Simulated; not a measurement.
# 2H-TiI2 bilayer, 2H (AA'): dipole of the cell against applied field, fitted and tested on a withheld row

System: 2H-TiI2 bilayer, 2H (AA'), 4 I and 2 Ti in the cell. Cell as run: a = 3.696, b = 3.696, c = 28.664 Å, angles 90.0, 90.0, 120.0°, 6 atoms. From the study “2H-TiI2 bilayer (2H stacking) in a perpendicular field”.

Method: plane-wave DFT, PBE-D3(BJ), built-in PAW; response to a field along the normal, atoms held. The program's warnings: xc potential rough in thin density. Semilocal functionals give gaps that are too small, and excitons are not included. The field series itself is without spin-orbit coupling.

The table, with one value held back:

```
applied field (V/Å)  dipole of the cell (e·Å)
              -0.25                   -0.1961
              -0.03                   -0.0235
                  0                    0.0000
               0.03                    0.0235
               0.15                         ?
               0.25                    0.1961
```

Choose a law, fit it, and give the withheld dipole of the cell (applied field = 0.15 V/Å).

**Law.** In a weak field the induced dipole is proportional to the field, so the points should lie on a straight line whose intercept is the permanent dipole. In symbols, p = c0 + c1 F, with dipole of the cell in e·Å.

**Fit.** Least squares on 5 rows: the means are 0 for F and 0 for the value; the sums about the means are Sxx = 0.1268 and Sxy = 0.09946. So c1 = Sxy/Sxx = 0.784385 and c0 = 0 − c1 × 0 = 0.

```
applied field (V/Å)  computed       fit  computed − fit
              -0.25   -0.1961  -0.19610         0.00000
              -0.03   -0.0235  -0.02353         0.00003
                  0    0.0000   0.00000         0.00000
               0.03    0.0235   0.02353        -0.00003
               0.25    0.1961   0.19610         0.00000
```

The slope, 0.784 e Å²/V, is the response of the cell; times 14.40 eV Å it is a polarisability volume α of 11.3 Å³. Over the cell's area of 11.83 Å², 4πα/A = 12 Å, which in a slab model is d (1 − 1/ε).

**Prediction.** At applied field = 0.15 V/Å the law predicts 0.11766 e·Å. The computed value is 0.1175 e·Å, 0.00016 below the prediction (0.1 % of it). The row lies between fitted rows, so this is an interpolation. The miss is 7.9 times the rms residual of the fit, 0.00002.

Measured cost of this study's runs, whether or not they are used above (PBE-D3(BJ), TiI2, 6 atoms, k-mesh 12×12×1, cutoff 420 eV), all on 4 threads of Intel Xeon Platinum 8488C (Sapphire Rapids), shared host:

| run | runs | wall time |
| --- | --- | --- |
| SCF, bands and DOS | 2 | 22 to 23 s each |
| SCF and bands | 4 | 14 to 15 s each |

[Logs are printed without paths, hosts, clocks, repeated set-up lines and the standing remarks that a program may print on its own settings, such as how far it seeks lower states.]

[Hosts, paths, dates, database ids (printed as entryN), source tags and the programs' standing remarks are cut or masked in the printed files.]

[Maps of the electrostatic potential energy from the program leave out the sawtooth potential of an applied field or a dipole correction, so their vacuum need not be flat; planar profiles and work functions include it.]
